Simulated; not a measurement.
**Simulated STM of Rh(110)-(1x2)-Ge, hollow site**

Wanted: filled- and empty-state images of Rh(110)-(1x2)-Ge, hollow site.

Method: plane-wave DFT, PBE, built-in PAW, in the first sound run; inputs show where later runs differ.

## Step 1: Set-up

The cell holds 11 atoms: 10 Rh and 1 Ge. Its edges and angles: a = 7.600 Å, b = 2.687 Å, c = 23.687 Å, α = 90.0°, β = 90.0°, γ = 90.0°. Vacuum lies along c.

## Step 2: Relaxing the slab

The structure is relaxed first, because levels and dipoles at a surface follow the positions of the outer atoms.

File input.yaml:

```yaml
crystal:
  lattice:
    - [7.6, 0.0, 0.0]
    - [0.0, 2.6870057685, 0.0]
    - [0.0, 0.0, 23.6870142027]
  atoms:
    - { symbol: Rh, position: [0.0, 0.0, 0.3588464096] }
    - { symbol: Rh, position: [0.5, 0.0, 0.3588464096] }
    - { symbol: Rh, position: [0.25, 0.5, 0.4155653727] }
    - { symbol: Rh, position: [0.75, 0.5, 0.4155653727] }
    - { symbol: Rh, position: [0.0, 0.0, 0.4722843357] }
    - { symbol: Rh, position: [0.5, 0.0, 0.4722843357] }
    - { symbol: Rh, position: [0.25, 0.5, 0.5290032988] }
    - { symbol: Rh, position: [0.75, 0.5, 0.5290032988] }
    - { symbol: Rh, position: [0.0, 0.0, 0.5857222619] }
    - { symbol: Rh, position: [0.5, 0.0, 0.5857222619] }
    - { symbol: Ge, position: [0.25, 0.5, 0.6411535904] }
kpoints:
  mp_grid: { grid: [4, 10, 1] }
hamiltonian:
  xc: pbe
scf:
  occupations: { method: fermi_dirac, width: 0.1 }
  convergence: { dr2_threshold: 1.0e-08 }
efield:
  axis: 3
  dipole_correction: true
  ramp_position: 0.97
  ramp_width: 0.06
relax:
  f_tol: 0.015
  max_steps: 90
  constraints: [{ sites: [0, 1, 2, 3] }]
output:
  write_potential: true
  write_density: true
  volumetric_format: npy
```

Command:

```console
dft run input.yaml --threads 4 --pin off --max-ram 6144MiB --backend cpu --events-out ev --progress --plain --runs-dir out
```

Numbers of over 12 decimals in the logs are rounded to 6 here.

The program printed:

```text
Engine: dft, x86_64-unknown-linux-gnu
Pseudopotentials: kind: paw
Pseudopotential: Rh, paw, valence charge 17, recommended cutoff 420 eV (normal), Rh.paw
Pseudopotential: Ge, paw, valence charge 14, recommended cutoff 420 eV (normal), Ge.paw
Functional definition: PBE
  parameter kappa = 0.804
  parameter beta = 0.066725
  exchange = pbe_x(kappa = kappa, mu = beta*pi^2/3)
  correlation = pbe_c(beta = beta)
Crystal: 11 atoms, lattice volume = 483.718 Å³
Basis set: ecut = 420 eV, 9495 PW (Γ), exchange–correlation on 108×36×320 points (8 copies of the dense FFT grid, shifted against one another)
Bands: 111, of which v1, the nominal top of the filled ones, is band 92 counted from 1 (91 counted from 0)
Symmetry: 4 space group operations
Space group: Pmm2 (ITA 25), of the structure as read, at distance tolerance 7.8e-5 Å
k-points: 18 of 40
Non-local potential: Rh, projectors of the file, l = 0: 3, l = 1: 2, l = 2: 2, l = 3: 1
Non-local potential: Ge, projectors of the file, l = 0: 2, l = 1: 2, l = 2: 3, l = 3: 1
PAW form: soft (Blöchl's): semilocal exchange-correlation on the pseudo side does not see the compensation charge
PAW one-centre angular grid: Rh, 590 points (default); XC on 64 Gauss nodes
PAW one-centre angular grid: Ge, 590 points (default); XC on 64 Gauss nodes
Initial density: superposition of atomic densities (neutral atoms: chi_scale 0, normalization atom), corrected by the library's trained network
Initial wavefunctions: pseudopotential atomic-orbital guess
Functional: x = pbe(κ = 0.804, μ = 0.219515), c = pbe(β = 0.066725)
SCF iter   1: F=—  HF=-68319.507880 eV  |F-HF|=—  |Δ(HF+E_count)|=         —  Δρ=6.49e-3  dr2=5.58e-1  ethr=1.77e-3  p=0.014 e·Å  D=5.08e-3 V/Å  ΔV_dip=-0.12 eV  dr2_dipole=7.91e-4  V_vac-E_F(+/−)=4.25/4.37 eV  ⟨swp⟩=8.7  Hψ=8937  notcnv=0  defer=30
efield: sawtooth ramp at fractional position 0.9700 (set: `efield.ramp_position`, or a place that a band, a saddle search or an elastic batch's reference lends), width 0.0600; the density the first Hamiltonian is built on has a dipole p = 0.014 e·Å; the dipole correction subtracts the counter field D = 5.08e-3 V/Å, which shifts the + side's vacuum level by -0.12 eV against the − side's; the planar-averaged density in the ramp window peaks in size at 2.5e-5 e/Å³
preconditioner: auto → LDOS  [metal: Δε(μ)=0.005 eV  Ē_g=7.493 eV  σ=0.100 eV  W_gap=0.01  n_scr=76 (ndim 8)  ℏωp=17.2 eV  f_vac=0.614  D(μ)=18.18/eV (n_scr^D=146)  β→1.0]
SCF iter   2: F=—  HF=-68319.493107 eV  |F-HF|=—  |Δ(HF+E_count)|=   1.48e-2  Δρ=3.85e-3  dr2=6.16e-2  ethr=3.03e-4  p=-0.005 e·Å  D=-1.68e-3 V/Å  ΔV_dip=0.04 eV  dr2_dipole=1.46e-4  V_vac-E_F(+/−)=4.65/4.61 eV  ⟨swp⟩=2.8  Hψ=3259  notcnv=0  defer=55
SCF iter   3: F=—  HF=-68319.485765 eV  |F-HF|=—  |Δ(HF+E_count)|=   7.34e-3  Δρ=1.50e-3  dr2=2.10e-2  ethr=3.35e-5  p=-0.001 e·Å  D=-5.44e-4 V/Å  ΔV_dip=0.01 eV  dr2_dipole=2.25e-5  V_vac-E_F(+/−)=4.59/4.58 eV  ⟨swp⟩=2.9  Hψ=4336  notcnv=0  defer=55
SCF iter   4: F=—  HF=-68319.482687 eV  |F-HF|=—  |Δ(HF+E_count)|=   3.08e-3  Δρ=5.21e-4  dr2=1.72e-3  ethr=1.14e-5  p=-0.002 e·Å  D=-8.05e-4 V/Å  ΔV_dip=0.02 eV  dr2_dipole=2.41e-6  V_vac-E_F(+/−)=4.62/4.60 eV  ⟨swp⟩=2.0  Hψ=2737  notcnv=0  defer=55
SCF iter   5: F=—  HF=-68319.482664 eV  |F-HF|=—  |Δ(HF+E_count)|=   2.26e-5  Δρ=1.47e-4  dr2=2.27e-4  ethr=9.33e-7  p=-0.003 e·Å  D=-1.00e-3 V/Å  ΔV_dip=0.02 eV  dr2_dipole=2.74e-7  V_vac-E_F(+/−)=4.63/4.61 eV  ⟨swp⟩=2.2  Hψ=2911  notcnv=0  defer=55
SCF iter   6: F=—  HF=-68319.482727 eV  |F-HF|=—  |Δ(HF+E_count)|=   6.24e-5  Δρ=5.76e-5  dr2=3.21e-5  ethr=1.23e-7  p=-0.003 e·Å  D=-1.08e-3 V/Å  ΔV_dip=0.03 eV  dr2_dipole=1.76e-7  V_vac-E_F(+/−)=4.64/4.61 eV  ⟨swp⟩=2.0  Hψ=2791  notcnv=0  defer=55
SCF iter   7: F=—  HF=-68319.482568 eV  |F-HF|=—  |Δ(HF+E_count)|=   1.59e-4  Δρ=2.54e-5  dr2=7.38e-6  ethr=1.74e-8  p=-0.003 e·Å  D=-1.09e-3 V/Å  ΔV_dip=0.03 eV  dr2_dipole=2.38e-7  V_vac-E_F(+/−)=4.64/4.61 eV  ⟨swp⟩=2.1  Hψ=2858  notcnv=0  defer=55
SCF iter   8: F=—  HF=-68319.483106 eV  |F-HF|=—  |Δ(HF+E_count)|=   5.38e-4  Δρ=1.07e-5  dr2=9.88e-7  ethr=4.01e-9  p=-0.003 e·Å  D=-1.10e-3 V/Å  ΔV_dip=0.03 eV  dr2_dipole=7.21e-8  V_vac-E_F(+/−)=4.64/4.61 eV  ⟨swp⟩=2.1  Hψ=2843  notcnv=0  defer=52
SCF iter   9: F=—  HF=-68319.483107 eV  |F-HF|=—  |Δ(HF+E_count)|=   1.38e-6  Δρ=3.17e-6  dr2=6.98e-8  ethr=5.37e-10  p=-0.003 e·Å  D=-1.11e-3 V/Å  ΔV_dip=0.03 eV  dr2_dipole=4.34e-9  V_vac-E_F(+/−)=4.64/4.61 eV  ⟨swp⟩=2.3  Hψ=2749  notcnv=0  defer=52
SCF iter  10: F=-68319.483107 eV  HF=-68319.483107 eV  |F-HF|=4.01e-8  |Δ(HF+E_count)|=   2.33e-7  Δρ=9.97e-7  dr2=4.78e-9  ethr=5.43e-12  p=-0.003 e·Å  D=-1.11e-3 V/Å  ΔV_dip=0.03 eV  dr2_dipole=2.11e-13  V_vac-E_F(+/−)=4.64/4.61 eV  ⟨swp⟩=10.0  Hψ=14354  notcnv=0
SCF 1 converged in 10 iterations: F = -68319.483107 eV  dr2 = 4.78e-9
  greatest PAW one-centre occupation: 1.000 electrons in one spin orbital (limit 2), on the Rh atom at site 5 (counted from 0), in its partial waves of l = 0
relax step   1: F+E_penalty+E_count = -68319.48310744 eV  Δ(F+E_penalty+E_count) = +0.000e0 eV  max|allowed force component| = 6.074e-1 eV/Å  Δτ_max = 0.0000 Å  (10 SCF iters, accepted)
Initial density: handed on by an earlier stage of this run
Initial wavefunctions: those handed on with the density
iter 1 solved again at ethr=6.16e-5 eV; its pass at ethr=3.10e-3 eV (dr2=1.13e-1 eV) is discarded
SCF iter   1: F=—  HF=-68319.549320 eV  |F-HF|=—  |Δ(HF+E_count)|=         —  Δρ=3.80e-3  dr2=1.42e-1  ethr=6.16e-5  p=-0.003 e·Å  D=-1.11e-3 V/Å  ΔV_dip=0.03 eV  dr2_dipole=3.23e-2  V_vac-E_F(+/−)=4.64/4.62 eV  ⟨swp⟩=2.0  Hψ=7042  notcnv=0  defer=51
efield: sawtooth ramp at fractional position 0.9700 (set: `efield.ramp_position`, or a place that a band, a saddle search or an elastic batch's reference lends), width 0.0600; the density the first Hamiltonian is built on has a dipole p = -0.003 e·Å; the dipole correction subtracts the counter field D = -1.11e-3 V/Å, which shifts the + side's vacuum level by +0.03 eV against the − side's; the planar-averaged density in the ramp window peaks in size at 2.6e-6 e/Å³
eigensolver tolerance schedule calibrated: the retry pair's looser diagonalisation under-reported the residual by θ = 0.20 (0.12/decade); ethr = c·dr2/N_el runs at the constant in force after the calibration composes with the one it found (an armed cap, an earlier calibration), c = 7.2e-2
[...]
SCF iter   7: F=—  HF=-68319.548215 eV  |F-HF|=—  |Δ(HF+E_count)|=   2.78e-7  Δρ=3.39e-6  dr2=7.57e-8  ethr=5.63e-10  p=-0.007 e·Å  D=-2.69e-3 V/Å  ΔV_dip=0.06 eV  dr2_dipole=6.96e-10  V_vac-E_F(+/−)=4.65/4.58 eV  ⟨swp⟩=2.0  Hψ=2790  notcnv=0  defer=52
SCF iter   8: F=—  HF=-68319.548215 eV  |F-HF|=—  |Δ(HF+E_count)|=   1.17e-7  Δρ=1.56e-6  dr2=1.80e-8  ethr=4.11e-11  p=-0.007 e·Å  D=-2.69e-3 V/Å  ΔV_dip=0.06 eV  dr2_dipole=5.95e-11  V_vac-E_F(+/−)=4.65/4.58 eV  ⟨swp⟩=2.7  Hψ=3236  notcnv=0  defer=52
SCF iter   9: F=-68319.548215 eV  HF=-68319.548215 eV  |F-HF|=1.76e-8  |Δ(HF+E_count)|=   9.18e-8  Δρ=4.72e-7  dr2=1.68e-9  ethr=5.43e-12  p=-0.007 e·Å  D=-2.69e-3 V/Å  ΔV_dip=0.06 eV  dr2_dipole=1.75e-12  V_vac-E_F(+/−)=4.65/4.58 eV  ⟨swp⟩=9.1  Hψ=13042  notcnv=0
SCF 3 converged in 9 iterations: F = -68319.548215 eV  dr2 = 1.68e-9
relax step   3: F+E_penalty+E_count = -68319.54821491 eV  Δ(F+E_penalty+E_count) = -2.646e-3 eV  max|allowed force component| = 2.036e-2 eV/Å  Δτ_max = 0.0143 Å  (9 SCF iters, accepted)
SCF iter   1: F=—  HF=-68319.547942 eV  |F-HF|=—  |Δ(HF+E_count)|=         —  Δρ=1.81e-4  dr2=1.21e-4  ethr=1.72e-6  p=-0.007 e·Å  D=-2.69e-3 V/Å  ΔV_dip=0.06 eV  dr2_dipole=5.40e-6  V_vac-E_F(+/−)=4.65/4.58 eV  ⟨swp⟩=2.1  Hψ=3313  notcnv=0  defer=52
efield: sawtooth ramp at fractional position 0.9700 (set: `efield.ramp_position`, or a place that a band, a saddle search or an elastic batch's reference lends), width 0.0600; the density the first Hamiltonian is built on has a dipole p = -0.007 e·Å; the dipole correction subtracts the counter field D = -2.69e-3 V/Å, which shifts the + side's vacuum level by +0.06 eV against the − side's; the planar-averaged density in the ramp window peaks in size at 4.4e-7 e/Å³
preconditioner: auto → LDOS  [metal: Δε(μ)=0.009 eV  Ē_g=7.548 eV  σ=0.100 eV  W_gap=0.02  n_scr=76 (ndim 8)  ℏωp=17.2 eV  f_vac=0.617  D(μ)=18.63/eV (n_scr^D=146)  β→1.0]
SCF iter   2: F=—  HF=-68319.547939 eV  |F-HF|=—  |Δ(HF+E_count)|=   2.80e-6  Δρ=9.78e-5  dr2=3.52e-5  ethr=6.58e-8  p=-0.007 e·Å  D=-2.69e-3 V/Å  ΔV_dip=0.06 eV  dr2_dipole=8.35e-7  V_vac-E_F(+/−)=4.65/4.58 eV  ⟨swp⟩=2.5  Hψ=3721  notcnv=0  defer=52
SCF iter   3: F=—  HF=-68319.547727 eV  |F-HF|=—  |Δ(HF+E_count)|=   2.12e-4  Δρ=2.66e-5  dr2=9.54e-6  ethr=1.91e-8  p=-0.007 e·Å  D=-2.70e-3 V/Å  ΔV_dip=0.06 eV  dr2_dipole=7.97e-7  V_vac-E_F(+/−)=4.65/4.58 eV  ⟨swp⟩=2.6  Hψ=3608  notcnv=0  defer=52
SCF iter   4: F=—  HF=-68319.548262 eV  |F-HF|=—  |Δ(HF+E_count)|=   5.35e-4  Δρ=1.22e-5  dr2=9.28e-7  ethr=5.18e-9  p=-0.007 e·Å  D=-2.70e-3 V/Å  ΔV_dip=0.06 eV  dr2_dipole=2.71e-8  V_vac-E_F(+/−)=4.65/4.58 eV  ⟨swp⟩=3.1  Hψ=3306  notcnv=0  defer=52
SCF iter   5: F=—  HF=-68319.548262 eV  |F-HF|=—  |Δ(HF+E_count)|=   8.28e-8  Δρ=3.80e-6  dr2=1.17e-7  ethr=5.04e-10  p=-0.007 e·Å  D=-2.70e-3 V/Å  ΔV_dip=0.06 eV  dr2_dipole=3.28e-9  V_vac-E_F(+/−)=4.65/4.58 eV  ⟨swp⟩=2.1  Hψ=2842  notcnv=0  defer=52
SCF iter   6: F=—  HF=-68319.548262 eV  |F-HF|=—  |Δ(HF+E_count)|=   1.64e-7  Δρ=1.41e-6  dr2=2.31e-8  ethr=6.37e-11  p=-0.007 e·Å  D=-2.70e-3 V/Å  ΔV_dip=0.06 eV  dr2_dipole=1.31e-9  V_vac-E_F(+/−)=4.65/4.58 eV  ⟨swp⟩=2.1  Hψ=2918  notcnv=0  defer=52
SCF iter   7: F=-68319.548262 eV  HF=-68319.548262 eV  |F-HF|=5.65e-9  |Δ(HF+E_count)|=   4.21e-8  Δρ=4.56e-7  dr2=1.91e-9  ethr=5.43e-12  p=-0.007 e·Å  D=-2.70e-3 V/Å  ΔV_dip=0.06 eV  dr2_dipole=6.01e-13  V_vac-E_F(+/−)=4.65/4.58 eV  ⟨swp⟩=9.2  Hψ=13261  notcnv=0
SCF 4 converged in 7 iterations: F = -68319.548262 eV  dr2 = 1.91e-9
relax step   4: F+E_penalty+E_count = -68319.54826216 eV  Δ(F+E_penalty+E_count) = -4.726e-5 eV  max|allowed force component| = 2.556e-3 eV/Å  Δτ_max = 0.0034 Å  (7 SCF iters, accepted)
NSCF: frozen V_eff on 18 k-points
the band table was solved once a step of the walk had ended and its energy, with any forces and stress, was formed, with the checks that follow a solve (10260 applications of the Hamiltonian). They found nothing against the state; the energy, forces and stress were not computed again (output.eigenvalues in the input reference)
WARN: The input density's exchange-correlation potential varies sharply where the density is thin. Do not read a vacuum level from v_tot or v_xc, or from such a field of the output density. On a cell that repeats whose density bears no net charge and no dipole along the vacuum's axis use v_es (v_loc + v_h of the components); under efield.dipole_correction with no amplitude use v_es + v_field, which holds any external [...]
SCF converged after 7 iterations
Free energy (F): -68319.548262 eV
Harris-Foulkes:  -68319.548262 eV  (|F-HF|=5.65e-9)
Internal energy: -68318.940177 eV  (E = F + TS)
E sigma→0 (E₀):  -68319.244219 eV
Entropy (-TS):   -0.608085 eV (-55.280 meV/atom)
Fermi energy:    3.635485 eV
Dipole field:    D = -0.002702 V/Å  (p = -0.007223 e·Å, saw-weighted, corrected)
Work function:   Φ+ = 4.6472 eV   Φ− = 4.5832 eV
Levels:          The Fermi level and band energies are counted from a zero that moves with the ramp; work functions are not
--- Per-component energies (eV) ---
  E_band       = -4197.189914
  E_kinetic    = 5837.690971
  E_local      = -300304.589801  (includes V_loc(G=0)·N_el)
  E_nonlocal   = 3974.527846
  E_hartree    = 146081.100028
  E_xc         = -2286.397182
  E_vxc        = -2838.763610  (∫ρ·V_xc dr)
  E_paw        = -37891.994812  (= ΣΔE_a)
  E_vpaw       = -3028.094635  (= ΣTr[D̂ρ^β])
  E_aug_tail   = 0.008900  (compensation charges beyond the density's cutoff)
  E_efield     = 0.000010  (sawtooth field / dipole correction)
  E_vefield    = -0.175942  (∫n·V_field dr)
  E_ewald      = 116270.713863
  E_smearing   = -0.608085  (= −TS)
  E_closure    = 0.000000  (closes the sum)
  Σ components = -68319.548262   (vs F -68319.548262, Δ=0.00e0)
--- Forces (eV/Å), atoms counted from 1 ---
  atom   1  Rh    -0.00344667    -0.00000000     0.79242776
  atom   2  Rh     0.00344667     0.00000000     0.79242776
  atom   3  Rh    -0.00000000     0.00000000    -0.92899689
  atom   4  Rh    -0.00000000     0.00000000    -0.66344471
  atom   5  Rh    -0.00025356    -0.00000000     0.00173184
  atom   6  Rh     0.00025356     0.00000000     0.00173184
  atom   7  Rh     0.00000000    -0.00000000     0.00076108
  atom   8  Rh     0.00000000    -0.00000000    -0.00231805
  atom   9  Rh    -0.00017836     0.00000000     0.00255625
  atom  10  Rh     0.00017836    -0.00000000     0.00255625
  atom  11  Ge    -0.00000000     0.00000000     0.00056092
  max |Σ_I F_I| component: 5.95e-6 eV/Å
--- Band table (eV; the first three rows and the last of 18) ---
  k-point 0: bands = [... 88 lower, 3.0795, 3.2061, 3.4190, 3.4760, 3.6610, 3.8634, 3.9327, 3.9540, ... 15 higher]
  k-point 1: bands = [... 88 lower, 3.0077, 3.1559, 3.1621, 3.2706, 3.3861, 3.6259, 3.6415, 3.7390, ... 15 higher]
  k-point 2: bands = [... 88 lower, 2.9929, 3.1197, 3.1441, 3.2095, 3.2422, 3.4305, 3.6475, 3.6970, ... 15 higher]
  k-point 17: bands = [... 88 lower, 3.6310, 3.7772, 4.1126, 4.1536, 4.3307, 4.3443, 4.3459, 4.3461, ... 15 higher]
--- Relaxed structure (4 steps of the walk, 4 accepted, 0 SCFs on fresh bases) ---
  F+E_penalty+E_count = -68319.54826216 eV   max|allowed force component| = 2.556e-3 eV/Å
  atoms:
    - { symbol: Rh, position: [0.0, 0.0, 0.358846] }
    - { symbol: Rh, position: [0.500000, 0.0, 0.358846] }
    - { symbol: Rh, position: [0.250000, 0.5, 0.415565] }
    - { symbol: Rh, position: [0.750000, 0.5, 0.415565] }
    - { symbol: Rh, position: [0.000464902, 0, 0.471913] }
    - { symbol: Rh, position: [0.499535, 0, 0.471913] }
    - { symbol: Rh, position: [0.250000, 0.5, 0.530074] }
    - { symbol: Rh, position: [0.750000, 0.5, 0.531295] }
    - { symbol: Rh, position: [-0.00416418, 6.538149735938632e-19, 0.586050] }
    - { symbol: Rh, position: [0.504164, -6.538149735938594e-19, 0.586050] }
    - { symbol: Ge, position: [0.250000, 0.5, 0.636178] }
```

Wall time 63 s (4 threads of Intel Xeon Platinum 8488C (Sapphire Rapids), shared host); peak memory 1.7 GiB; 4.1 min of CPU time.

Relaxation path:

| step | energy less that of the first step (eV) | largest force component (eV/Å) |
| --- | --- | --- |
| 1 | 0.0000 | 0.6074 |
| 2 | -0.0625 | 0.1130 |
| 3 | -0.0651 | 0.0204 |
| 4 | -0.0652 | 0.0026 |

The run keeps the 4 symmetry operations that it works with, so distortions that break them were not tested.

The atoms that moved most (Å):

| atom | dx | dy | dz | length |
| --- | --- | --- | --- | --- |
| Ge11 | 0.000 | 0.000 | -0.118 | 0.118 |
| Rh8 | 0.000 | 0.000 | 0.054 | 0.054 |
| Rh9 | -0.032 | 0.000 | 0.008 | 0.033 |
| Rh10 | 0.032 | 0.000 | 0.008 | 0.033 |
| Rh7 | 0.000 | 0.000 | 0.025 | 0.025 |
| Rh6 | -0.004 | 0.000 | -0.009 | 0.009 |
| Rh5 | 0.004 | 0.000 | -0.009 | 0.009 |

This step gave:

| Item | Value |
| --- | --- |
| energy at zero smearing | -68319.2442 eV |
| work function, upper face | 4.647 eV |
| work function, lower face | 4.583 eV |
| dipole along the normal | -0.007223 e·Å |
| step between the vacuum levels | 0.06400 eV |

The relaxation took 4 steps and lowered the energy by 0.065 eV; the largest force on the free atoms ends at 0.0026 eV/Å.

The work function of the upper face is 4.65 eV.

[end of part 1 of 3]

[Logs are printed without paths, hosts, clocks, repeated set-up lines and the standing remarks that a program may print on its own settings, such as how far it seeks lower states.]

[Hosts, paths, dates, database ids (printed as entryN), source tags and the programs' standing remarks are cut or masked in the printed files.]
